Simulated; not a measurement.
**Simulated STM of Ag(110)-(1x2)-C, longbridge site**

Aim: Tersoff-Hamann images and vacuum spectra of Ag(110)-(1x2)-C, longbridge site.

Method: plane-wave DFT, PBE, built-in PAW, in the first sound run; inputs show where later runs differ.

Report form: the programs' logs are mostly left out.

## Step 1: The structure

The cell holds 11 atoms: 10 Ag and 1 C. Its edges and angles: a = 8.180 Å, b = 2.892 Å, c = 23.731 Å, α = 90.0°, β = 90.0°, γ = 90.0°. Vacuum lies along c.

## Step 2: Relaxation

The structure is relaxed first, because levels and dipoles at a surface follow the positions of the outer atoms.

input.yaml reads:

```yaml
crystal:
  lattice:
    - [8.18, 0.0, 0.0]
    - [0.0, 2.8920667351, 0.0]
    - [0.0, 0.0, 23.7314660411]
  atoms:
    - { symbol: Ag, position: [0.0, 0.0, 0.3581742479] }
    - { symbol: Ag, position: [0.5, 0.0, 0.3581742479] }
    - { symbol: Ag, position: [0.25, 0.5, 0.4191074142] }
    - { symbol: Ag, position: [0.75, 0.5, 0.4191074142] }
    - { symbol: Ag, position: [0.0, 0.0, 0.4800405805] }
    - { symbol: Ag, position: [0.5, 0.0, 0.4800405805] }
    - { symbol: Ag, position: [0.25, 0.5, 0.5409737469] }
    - { symbol: Ag, position: [0.75, 0.5, 0.5409737469] }
    - { symbol: Ag, position: [0.0, 0.0, 0.6019069132] }
    - { symbol: Ag, position: [0.5, 0.0, 0.6019069132] }
    - { symbol: C, position: [0.25, 0.0, 0.6418257521] }
kpoints:
  mp_grid: { grid: [4, 10, 1] }
hamiltonian:
  xc: pbe
scf:
  occupations: { method: fermi_dirac, width: 0.1 }
  convergence: { dr2_threshold: 1.0e-08 }
efield:
  axis: 3
  dipole_correction: true
  ramp_position: 0.97
  ramp_width: 0.06
relax:
  f_tol: 0.015
  max_steps: 90
  constraints: [{ sites: [0, 1, 2, 3] }]
output:
  write_potential: true
  write_density: true
  volumetric_format: npy
```

Launch:

```
$ dft run input.yaml --threads 4 --pin off --max-ram 6144MiB --backend cpu --events-out ev --progress --plain --runs-dir out
```

Wall time 2.1 min (4 threads of Intel Xeon Platinum 8375C at 2.90GHz (Ice Lake), shared host); peak memory 1.9 GiB.

The steps of the relaxation:

| step | energy less that of the first step (eV) | largest force component (eV/Å) |
| --- | --- | --- |
| 1 | 0.0000 | 1.1695 |
| 2 | -0.3176 | 0.7616 |
| 3 | -0.4436 | 0.3590 |
| 4 | -0.5096 | 0.1132 |
| 5 | -0.5232 | 0.0307 |
| 6 | -0.5243 | 0.0034 |

The run keeps the 4 symmetry operations that it works with, so distortions that break them were not tested.

The atoms that moved most (Å):

| atom | dx | dy | dz | length |
| --- | --- | --- | --- | --- |
| C11 | 0.000 | 0.000 | -0.651 | 0.651 |
| Ag9 | -0.074 | 0.000 | 0.306 | 0.314 |
| Ag10 | 0.074 | 0.000 | 0.306 | 0.314 |
| Ag8 | 0.000 | 0.000 | 0.227 | 0.227 |
| Ag6 | 0.040 | 0.000 | 0.066 | 0.077 |
| Ag5 | -0.040 | 0.000 | 0.066 | 0.077 |
| Ag7 | 0.000 | 0.000 | 0.064 | 0.064 |

This step gave:

```
energy at zero smearing        : -76149.5345 eV
work function, upper face      : 4.870 eV
work function, lower face      : 4.294 eV
dipole along the normal        : -0.07527 e·Å
step between the vacuum levels : 0.5758 eV
```

The relaxation took 6 steps and lowered the energy by 0.52 eV; the largest force on the free atoms ends at 0.0034 eV/Å.

The work function of the upper face is 4.87 eV.

## Step 3: Band densities for the images

This step: plane-wave DFT, PBE, built-in PAW; Tersoff-Hamann images.

In the Tersoff-Hamann model the current follows the density of the states between the Fermi level and the bias, at the tip's place. That density is a faint tail, so the mesh is dense, empty bands are added and converged tightly, and narrow windows give the spectrum.

input.yaml reads:

```yaml
crystal:
  lattice:
    - [8.18, 0.0, 0.0]
    - [0.0, 2.8920667351, 0.0]
    - [0.0, 0.0, 23.7314660411]
  atoms:
    - { symbol: Ag, position: [0.0, 0.0, 0.3581742479] }
    - { symbol: Ag, position: [0.5, 0.0, 0.3581742479] }
    - { symbol: Ag, position: [0.25, 0.5, 0.4191074142] }
    - { symbol: Ag, position: [0.75, 0.5, 0.4191074142] }
    - { symbol: Ag, position: [-0.00484064, 0.0, 0.4828186577] }
    - { symbol: Ag, position: [0.50484064, 0.0, 0.4828186577] }
    - { symbol: Ag, position: [0.25, 0.5, 0.5436584037] }
    - { symbol: Ag, position: [0.75, 0.5, 0.5505360707] }
    - { symbol: Ag, position: [-0.0090830129, 0.0, 0.6147833125] }
    - { symbol: Ag, position: [0.5090830129, 0.0, 0.6147833125] }
    - { symbol: C, position: [0.25, 0.0, 0.6144085014] }
kpoints:
  mp_grid: { grid: [8, 20, 1] }
hamiltonian:
  xc: pbe
scf:
  occupations: { method: fermi_dirac, width: 0.05 }
  convergence: { dr2_threshold: 1.0e-09 }
  n_extra_bands: 23
efield:
  axis: 3
  dipole_correction: true
  ramp_position: 0.97
  ramp_width: 0.06
output:
  band_densities:
    - { e_range: [-0.1, 0] }
    - { e_range: [-0.5, 0] }
    - { e_range: [-1.0, 0] }
    - { e_range: [0, 0.1] }
    - { e_range: [0, 0.5] }
    - { e_range: [0, 1.0] }
    - { e_range: [-2.0, -1.8] }
    - { e_range: [-1.8, -1.6] }
    - { e_range: [-1.6, -1.4] }
    - { e_range: [-1.4, -1.2] }
    - { e_range: [-1.2, -1.0] }
    - { e_range: [-1.0, -0.8] }
    - { e_range: [-0.8, -0.6] }
    - { e_range: [-0.6, -0.4] }
    - { e_range: [-0.4, -0.2] }
    - { e_range: [-0.2, 0.0] }
    - { e_range: [0.0, 0.2] }
    - { e_range: [0.2, 0.4] }
    - { e_range: [0.4, 0.6] }
    - { e_range: [0.6, 0.8] }
    - { e_range: [0.8, 1.0] }
    - { e_range: [1.0, 1.2] }
    - { e_range: [1.2, 1.4] }
    - { e_range: [1.4, 1.6] }
    - { e_range: [1.6, 1.8] }
    - { e_range: [1.8, 2.0] }
  band_residual_tolerance: 0.0001
  dos: { projected: true, e_range: [-5, 4] }
  write_potential: true
  write_density: true
  volumetric_format: npy
```

Elapsed: 98 s, on 4 threads; peak memory 4.1 GiB; 6.4 min of CPU time.

Numbers from this step:

```
energy at zero smearing        : -76149.5428 eV
work function, upper face      : 4.880 eV
work function, lower face      : 4.310 eV
dipole along the normal        : -0.07458 e·Å
decay constant at -0.1 V       : 1.286 Å⁻¹
decay constant at -0.5 V       : 1.215 Å⁻¹
decay constant at -1 V         : 1.217 Å⁻¹
decay constant at +0.1 V       : 1.200 Å⁻¹
decay constant at +0.5 V       : 1.216 Å⁻¹
decay constant at +1 V         : 1.173 Å⁻¹
step between the vacuum levels : 0.5705 eV
```

Tip height over the top atom over a1 and a2. Constant current at the density 8.045e-06 e/Å^3, sample bias +0.1 V.

Ten even steps from '_' (3.12 Å) to '@' (3.64 Å):
```
@@@@@@@@@@@@@@@@@@@@@@@@@@@@@@@@%%##**++--..____..--++**##%%
@@@@@@@@@@@@@@@@@@@@@@@@@@@@@@@@%%##**++--..____..--++**##%%
@@@@@@@@@@@@%%%%%%%%@@@@@@@@@@@@%%##**==--..____..--==**##%%
@@@@@@@@@@%%%%%%%%%%%%@@@@@@@@@@%%##**==--..____..--==**##%%
%%@@@@@@%%%%%%%%%%%%%%%%@@@@@@%%%%##**==--..____..--==**##%%
%%%%%%%%%%%%%%####%%%%%%%%%%%%%%%%##++==::..____..::==++##%%
%%%%%%%%%%############%%%%%%%%%%##**++==::..____..::==++**##
%%%%%%%%%%############%%%%%%%%%%##**++==::..____..::==++**##
%%%%%%%%################%%%%%%%%##**++==::________::==++**##
%%%%%%%%######****######%%%%%%%%##**++==::________::==++**##
%%%%%%%%################%%%%%%%%##**++==::________::==++**##
%%%%%%%%%%############%%%%%%%%%%##**++==::..____..::==++**##
%%%%%%%%%%############%%%%%%%%%%##**++==::..____..::==++**##
%%%%%%%%%%%%%%####%%%%%%%%%%%%%%%%##++==::..____..::==++##%%
%%@@@@@@%%%%%%%%%%%%%%%%@@@@@@%%%%##**==--..____..--==**##%%
@@@@@@@@@@%%%%%%%%%%%%@@@@@@@@@@%%##**==--..____..--==**##%%
@@@@@@@@@@@@%%%%%%%%@@@@@@@@@@@@%%##**==--..____..--==**##%%
@@@@@@@@@@@@@@@@@@@@@@@@@@@@@@@@%%##**++--..____..--++**##%%
@@@@@@@@@@@@@@@@@@@@@@@@@@@@@@@@%%##**++--..____..--++**##%%
@@@@@@@@@@@@@@@@@@@@@@@@@@@@@@@@%%##**++--::....::--++**##%%
```
Columns: a1 from 0 to 0.967; rows upwards: a2 from 0 to 0.95.

Tip height over the top atom over a1 and a2. Constant current at the density 2.648e-05 e/Å^3, sample bias +0.5 V.

Ten even steps from '0' (3.21 Å) to '9' (3.66 Å):
```
999887655678899998764211246789
999876655667899998754211245789
999876555567899998754211245789
998876544567889998753211235789
998765444456789987653100135678
888765433456788887653100135678
887754322345778887643100134678
887654222245678877642100124677
877653211235677877542100124577
877653211235677877542100124577
877653211235677877542100124577
887654222245678877642100124677
887754322345778887643100134678
888765433456788887653100135678
998765444456789987653100135678
998876544567889998753211235789
999876555567899998754211245789
999876655667899998754211245789
999887655678899998764211246789
999887655678899998764211246789
```
Columns: a1 from 0 to 0.967; rows upwards: a2 from 0 to 0.95.

Tip height over the top atom over a1 and a2. Constant current at the density 5.150e-05 e/Å^3, sample bias +1 V.

Ten even steps from '_' (3.29 Å) to '@' (3.64 Å):
```
@@@@@@%%**++==----==++**%%@@@@@@@@%%##**==::....::==**##%%@@
@@@@%%##**++==----==++**##%%@@@@@@%%##**==::....::==**##%%@@
@@@@%%##**++--------++**##%%@@@@@@%%##++==::....::==++##%%@@
@@@@%%##**==--::::--==**##%%@@@@@@%%##++--::....::--++##%%@@
@@%%%%##++==--::::--==++##%%%%@@%%%%**++--::....::--++**%%%%
%%%%##**++--::....::--++**##%%%%%%##**++--..____..--++**##%%
%%%%##**==--........--==**##%%%%%%##**==--..____..--==**##%%
%%####++==::..____..::==++####%%%%##**==::..____..::==**##%%
%%##**++==::..____..::==++**##%%####**==::..____..::==**####
%%##**++==::..____..::==++**##%%####**==::..____..::==**####
%%##**++==::..____..::==++**##%%####**==::..____..::==**####
%%####++==::..____..::==++####%%%%##**==::..____..::==**##%%
%%%%##**==--........--==**##%%%%%%##**==--..____..--==**##%%
%%%%##**++--::....::--++**##%%%%%%##**++--..____..--++**##%%
@@%%%%##++==--::::--==++##%%%%@@%%%%**++--::....::--++**%%%%
@@@@%%##**==--::::--==**##%%@@@@@@%%##++--::....::--++##%%@@
@@@@%%##**++--------++**##%%@@@@@@%%##++==::....::==++##%%@@
@@@@%%##**++==----==++**##%%@@@@@@%%##**==::....::==**##%%@@
@@@@@@%%**++==----==++**%%@@@@@@@@%%##**==::....::==**##%%@@
@@@@@@%%**++==----==++**%%@@@@@@@@%%##**==::....::==**##%%@@
```
Columns: a1 from 0 to 0.967; rows upwards: a2 from 0 to 0.95.

Tip height over the top atom over a1 and a2. Constant current at the density 4.211e-06 e/Å^3, sample bias -0.1 V.

Ten even steps from '_' (3.23 Å) to '@' (3.61 Å):
```
@@@@@@%%##****++++****##%%@@@@@@@@@@@@@@%%%%%%%%%%%%@@@@@@@@
@@@@%%%%##**++++++++**##%%%%@@@@@@@@@@@@%%%%%%%%%%%%@@@@@@@@
@@@@%%##****++++++++****##%%@@@@@@@@@@%%%%%%####%%%%%%@@@@@@
%%%%%%##**++========++**##%%%%%%@@@@%%%%%%########%%%%%%@@@@
%%%%##**++====----====++**##%%%%%%%%%%%%############%%%%%%%%
%%##****++==--::::--==++****##%%%%%%%%################%%%%%%
####**++==--::....::--==++**##############********##########
##**++==--::..____..::--==++**##########************########
****++==--..________..--==++****########************########
****++==--..________..--==++****######****************######
****++==--..________..--==++****########************########
##**++==--::..____..::--==++**##########************########
####**++==--::....::--==++**##############********##########
%%##****++==--::::--==++****##%%%%%%%%################%%%%%%
%%%%##**++====----====++**##%%%%%%%%%%%%############%%%%%%%%
%%%%%%##**++========++**##%%%%%%@@@@%%%%%%########%%%%%%@@@@
@@@@%%##****++++++++****##%%@@@@@@@@@@%%%%%%####%%%%%%@@@@@@
@@@@%%%%##**++++++++**##%%%%@@@@@@@@@@@@%%%%%%%%%%%%@@@@@@@@
@@@@@@%%##****++++****##%%@@@@@@@@@@@@@@%%%%%%%%%%%%@@@@@@@@
@@@@@@%%##****++++****##%%@@@@@@@@@@@@@@%%%%%%%%%%%%@@@@@@@@
```
Columns: a1 from 0 to 0.967; rows upwards: a2 from 0 to 0.95.

Density over a1 and a2. Constant height 3.5 Å over the top atom, sample bias -1 V.

Values in units of 1e-5 e/Å³, 12 rows by 16 columns, each cell a mean:
```
8.3 8.4 8.4 8.4 8.4 8.4 8.4 8.4 8.0 7.1 6.0 5.2 4.9 5.5 6.5 7.6
8.1 8.3 8.2 8.2 8.2 8.2 8.2 8.2 7.9 7.0 5.9 5.1 4.9 5.4 6.4 7.5
7.9 8.0 7.9 7.9 7.9 7.9 8.0 8.0 7.6 6.8 5.8 5.0 4.8 5.3 6.3 7.3
7.6 7.7 7.6 7.5 7.5 7.5 7.6 7.7 7.4 6.6 5.6 4.9 4.7 5.2 6.1 7.0
7.4 7.5 7.4 7.3 7.2 7.3 7.4 7.5 7.2 6.5 5.5 4.8 4.6 5.1 6.0 6.9
7.3 7.4 7.2 7.1 7.1 7.2 7.3 7.4 7.1 6.4 5.5 4.7 4.6 5.0 5.9 6.8
7.3 7.4 7.3 7.2 7.2 7.2 7.4 7.4 7.1 6.4 5.5 4.8 4.6 5.1 5.9 6.8
7.5 7.6 7.5 7.4 7.4 7.4 7.5 7.6 7.3 6.6 5.6 4.8 4.7 5.1 6.0 7.0
7.7 7.8 7.8 7.7 7.7 7.7 7.8 7.8 7.5 6.7 5.7 4.9 4.7 5.2 6.2 7.2
8.0 8.2 8.1 8.1 8.1 8.1 8.1 8.1 7.8 7.0 5.9 5.1 4.9 5.4 6.4 7.4
8.2 8.4 8.4 8.4 8.4 8.4 8.4 8.4 8.0 7.1 6.0 5.1 4.9 5.5 6.5 7.6
8.3 8.5 8.5 8.5 8.5 8.5 8.5 8.5 8.1 7.2 6.0 5.2 5.0 5.5 6.6 7.7
```
Columns: a1 from 0 to 0.967; rows upwards: a2 from 0 to 0.95.

Table of local density of states 4 A over the top atom by energy, zero at the Fermi level; values in e/(Å³ eV):

| energy (eV) | mean over the cell | over C (atom 11) | over Ag (atom 9) |
| --- | --- | --- | --- |
| -1.90 | 3.5e-6 | 3.2e-6 | 4.2e-6 |
| -1.70 | 6.9e-6 | 4.0e-6 | 9.5e-6 |
| -1.50 | 1.0e-5 | 5.5e-6 | 1.2e-5 |
| -1.30 | 7.6e-6 | 3.9e-6 | 9.3e-6 |
| -1.10 | 8.7e-6 | 3.5e-6 | 1.0e-5 |
| -0.90 | 1.1e-5 | 6.2e-6 | 1.3e-5 |
| -0.70 | 1.8e-5 | 2.1e-5 | 2.0e-5 |
| -0.50 | 3.9e-5 | 5.4e-5 | 4.3e-5 |
| -0.30 | 2.4e-5 | 2.9e-5 | 2.7e-5 |
| -0.10 | 1.2e-5 | 1.2e-5 | 1.4e-5 |
| -0.05 | 1.2e-5 | 9.8e-6 | 1.4e-5 |
| 0.05 | 2.4e-5 | 3.0e-5 | 3.1e-5 |
| 0.10 | 1.8e-5 | 1.9e-5 | 2.3e-5 |
| 0.30 | 1.0e-5 | 7.3e-6 | 1.5e-5 |
| 0.50 | 1.7e-5 | 1.2e-5 | 2.4e-5 |
| 0.70 | 1.2e-5 | 9.6e-6 | 1.7e-5 |
| 0.90 | 2.3e-5 | 1.7e-5 | 2.6e-5 |
| 1.10 | 6.0e-5 | 2.5e-5 | 7.1e-5 |
| 1.30 | 5.3e-5 | 9.3e-6 | 5.7e-5 |
| 1.50 | 5.2e-5 | 2.4e-5 | 5.8e-5 |
| 1.70 | 4.4e-5 | 2.2e-5 | 5.1e-5 |
| 1.90 | 3.5e-5 | 1.6e-5 | 4.3e-5 |

States from 0 to 0.5 eV. Table of planar mean of the window's density by height over the top atom:

| height over the top atom (Å) | planar mean of the window's density (e/Å³) |
| --- | --- |
| 1.50 | 0.00267 |
| 1.75 | 0.00156 |
| 2.00 | 8.9e-4 |
| 2.25 | 5.1e-4 |
| 2.50 | 2.8e-4 |
| 2.75 | 1.6e-4 |
| 3.00 | 8.8e-5 |
| 3.25 | 4.8e-5 |
| 3.50 | 2.6e-5 |
| 3.75 | 1.4e-5 |
| 4.00 | 7.9e-6 |
| 4.25 | 4.3e-6 |
| 4.50 | 2.3e-6 |
| 4.75 | 1.3e-6 |
| 5.00 | 6.8e-7 |
| 5.25 | 3.7e-7 |
| 5.50 | 2.0e-7 |
| 5.75 | 1.1e-7 |
| 6.00 | 5.8e-8 |
| 6.25 | 3.1e-8 |
| 6.50 | 1.7e-8 |
| 6.75 | 9.2e-9 |
| 7.00 | 5.0e-9 |
| 7.25 | 2.7e-9 |

Projected DOS per atom over height of the atomic layer and energy from the Fermi level. Layers: Ag2 Ag2 Ag2 Ag2 Ag2C from below.

Values in states/eV, 22 rows by 5 columns, each cell a mean:
```
0.06 0.05 0.08 0.09 0.13
0.06 0.06 0.08 0.12 0.20
0.09 0.09 0.09 0.14 0.22
0.13 0.14 0.12 0.16 0.46
0.21 0.16 0.12 0.17 0.45
0.24 0.18 0.13 0.17 0.35
0.29 0.22 0.17 0.17 0.38
0.23 0.17 0.18 0.15 0.39
0.19 0.19 0.18 0.12 0.45
0.25 0.22 0.20 0.17 0.52
0.35 0.24 0.29 0.23 0.70
0.27 0.19 0.26 0.19 0.50
0.28 0.18 0.23 0.20 0.39
0.26 0.18 0.19 0.35 0.47
0.27 0.21 0.20 0.25 0.26
0.28 0.25 0.21 0.24 0.29
2.14 1.84 1.32 0.70 0.48
5.20 3.81 3.52 2.72 1.45
4.46 2.92 3.48 3.08 3.23
4.44 2.69 3.37 2.57 2.95
3.38 3.03 3.42 2.97 2.48
2.74 4.22 2.40 3.40 2.25
```
Columns: height of the atomic layer (Å) from 8.5 to 14.6 (not evenly spaced); rows upwards: energy from the Fermi level (eV) from -4.97 to 3.92.

Band density in the ca plane at fractional y = 0.000, with atoms of Ag and C within 0.2 Å of it.

Values in units of 1e-2 Å⁻³, 12 rows by 16 columns, each cell a mean:
```
0.0 0.1 0.3 0.2 0.1 0.5 0.3 0.1 1.0 0.6 0.1 0.0 0.0 0.0 0.0 0.0
0.0 0.1 0.2 0.1 0.1 0.2 0.2 0.2 0.3 0.3 0.1 0.0 0.0 0.0 0.0 0.0
0.0 0.0 0.1 0.1 0.1 0.1 0.2 0.3 0.3 0.2 0.0 0.0 0.0 0.0 0.0 0.0
0.0 0.0 0.1 0.1 0.1 0.1 0.2 0.3 0.3 0.2 0.0 0.0 0.0 0.0 0.0 0.0
0.0 0.1 0.2 0.1 0.1 0.2 0.2 0.2 0.5 0.4 0.1 0.0 0.0 0.0 0.0 0.0
0.0 0.1 0.5 0.2 0.1 0.7 0.3 0.1 1.2 0.7 0.1 0.0 0.0 0.0 0.0 0.0
0.0 0.1 0.3 0.2 0.1 0.5 0.2 0.1 0.9 0.7 0.1 0.0 0.0 0.0 0.0 0.0
0.0 0.1 0.1 0.1 0.1 0.1 0.1 0.1 0.8 0.7 0.1 0.0 0.0 0.0 0.0 0.0
0.0 0.0 0.1 0.1 0.2 0.1 0.1 0.3 2.7 2.5 0.1 0.0 0.0 0.0 0.0 0.0
0.0 0.0 0.1 0.1 0.2 0.1 0.1 0.2 2.3 2.1 0.1 0.0 0.0 0.0 0.0 0.0
0.0 0.1 0.2 0.1 0.1 0.2 0.1 0.1 0.4 0.4 0.1 0.0 0.0 0.0 0.0 0.0
0.0 0.1 0.4 0.3 0.1 0.7 0.2 0.1 1.2 0.9 0.1 0.0 0.0 0.0 0.0 0.0
```
Columns run along c (16.0 Å, from fractional 0.25 to 0.92 of the cell), rows up along a (8.2 Å). Atoms in or near the plane, at fractional coordinates: Ag at (0.36, 0.00), Ag at (0.36, 0.50), Ag at (0.48, 0.00), Ag at (0.48, 0.50), Ag at (0.61, 0.99), Ag at (0.61, 0.51), C at (0.61, 0.25).

(Part 1 of 2 ends here.)

[Logs are printed without paths, hosts, clocks, repeated set-up lines and the standing remarks that a program may print on its own settings, such as how far it seeks lower states.]

[Hosts, paths, dates, database ids (printed as entryN), source tags and the programs' standing remarks are cut or masked in the printed files.]
